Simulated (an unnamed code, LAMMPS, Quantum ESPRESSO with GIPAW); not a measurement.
# Si11B4O28: predicting 17O parameters site by site

The model is an amorphous boron-doped silica of 43 atoms, Si11B4O28, relaxed by DFT.

```
atom      surroundings  mean bond (Å)  bridge angle (°)
 O16  bridging Si-O-Si          1.627               167
 O17  bridging Si-O-Si          1.625               160
 O18  bridging Si-O-Si          1.637               145
 O19  bridging Si-O-Si          1.633               127
 O20  bridging Si-O-Si          1.627               125
 O21  bridging Si-O-Si          1.630               157
 O22   bridging B-O-Si          1.499               134
 O23   bridging B-O-Si          1.505               144
 O24   bridging B-O-Si          1.510               145
 O25  bridging Si-O-Si          1.642               158
 O26  bridging Si-O-Si          1.631               148
 O27  bridging Si-O-Si          1.644               138
 O28   bridging B-O-Si          1.497               165
 O29  bridging Si-O-Si          1.624               148
 O30   bridging B-O-Si          1.498               148
 O31   bridging B-O-Si          1.509               134
 O32   bridging B-O-Si          1.491               150
 O33   bridging B-O-Si          1.503               123
 O34   bridging B-O-Si          1.497               138
 O35  bridging Si-O-Si          1.621               163
 O36   bridging B-O-Si          1.510               127
 O37  bridging Si-O-Si          1.638               148
 O38  bridging Si-O-Si          1.634               144
 O39  bridging Si-O-Si          1.630               133
 O40  bridging Si-O-Si          1.625               136
 O41  bridging Si-O-Si          1.639               136
 O42   bridging B-O-Si          1.506               127
 O43   bridging B-O-Si          1.500               134
```

Estimate the calculated NMR parameters of the sites listed (PBE; shieldings by GIPAW, field gradients by a separate PAW run).

Reference lines, from the same functional and files: 17O: δ = (263.5 − σ) / 1.182, zero at liquid water, fitted to 7 measured sites in Al2O3, Li2SO4·H2O, MgO, Na2Si2O5 and SiO2, with a scatter of 5.0 ppm (standard error over the points kept). Those crystals were relaxed in atoms and cell by the unnamed code on the PAW set used for this model (soft_1). The σ that goes into the line is σ_iso plus the shape term of a spherical sample, 7.0 ppm here.

σ_iso holds no macroscopic shape term. C_Q is for 17O.

```
atom  σ_iso (ppm)  δ_iso (ppm)  C_Q (MHz)   η_Q
 O16        209.7         39.6      -6.82  0.09
 O17        206.8         42.0      -6.69  0.11
 O18        203.0         45.2      -6.42  0.09
 O19        193.3         53.5      -5.20  0.58
 O20        203.6         44.8      -5.25  0.42
 O21        207.3         41.6      -7.33  0.12
 O22        164.9         77.5      -5.72  0.63
 O23        180.0         64.8      -6.65  0.45
 O24        169.8         73.3      -6.69  0.54
 O25        222.4         28.8      -7.14  0.03
 O26        205.7         43.0      -6.54  0.29
 O27        203.2         45.1      -6.46  0.28
 O28        187.0         58.8      -7.39  0.50
 O29        210.8         38.6      -6.35  0.12
 O30        159.0         82.5      -6.38  0.41
 O31        182.1         62.9      -6.61  0.62
 O32        177.0         67.3      -6.54  0.51
 O33        177.0         67.3      -6.01  0.79
 O34        180.2         64.6      -6.44  0.39
 O35        206.9         42.0      -6.66  0.08
 O36        171.1         72.3      -6.06  0.14
 O37        211.1         38.4      -6.57  0.17
 O38        206.1         42.6      -6.39  0.24
 O39        210.0         39.4      -6.07  0.23
 O40        204.3         44.2      -5.71  0.26
 O41        209.3         39.9      -6.20  0.32
 O42        169.3         73.8      -6.34  0.62
 O43        174.4         69.4      -6.36  0.57
```

The shares of structural units belong to this one small cell, cooled at 100 K/ps, and are not those of a real glass. In tests on four oxide crystals this set-up gave field gradients 4 to 9 % above those of a second PAW code at oxygen, and 6 % below at Al in corundum. The response used a single k-point, (¼, ¼, ¼). In tests on three oxide cells of about 25 atoms that left errors of 1 to 3.5 ppm on Si and Al, under 1 ppm on B, Li and H and 5 to 12 ppm on O (r.m.s., against a shifted 2×2×2 mesh); other nuclei were not tested. Spans missed by up to 10 ppm on Si and Al and by tens of ppm on O, so none are given for anions. The reference line of 17O has a scatter of 5.0 ppm.

Wall times in the study that this comes from, which may hold more runs than are used here (PBE, Si11B4O28, 43 atoms), on shared hosts:

| program | run | k-mesh | cutoff | hardware | wall time |
| --- | --- | --- | --- | --- | --- |
| unnamed code | SCF and fields at the nuclei | 2×2×2 | 420 eV | 6 threads of Intel Xeon at 2.30GHz | 81 s |

Each time is that of one step. Some steps read the files of earlier runs, which need not all be listed here.

[Logs are printed without paths, hosts, clocks, repeated set-up lines and the standing remarks that a program may print on its own settings, such as how far it seeks lower states.]

[Hosts, paths, dates, database ids (printed as entryN), source tags and the programs' standing remarks are cut or masked in the printed files.]

[Where a shifted k mesh is named, it is that of the shielding runs; field gradients and relaxations by the unnamed code can have run on the unshifted mesh.]

[This study's Quantum ESPRESSO runs used a patched development version (8.0dev).]
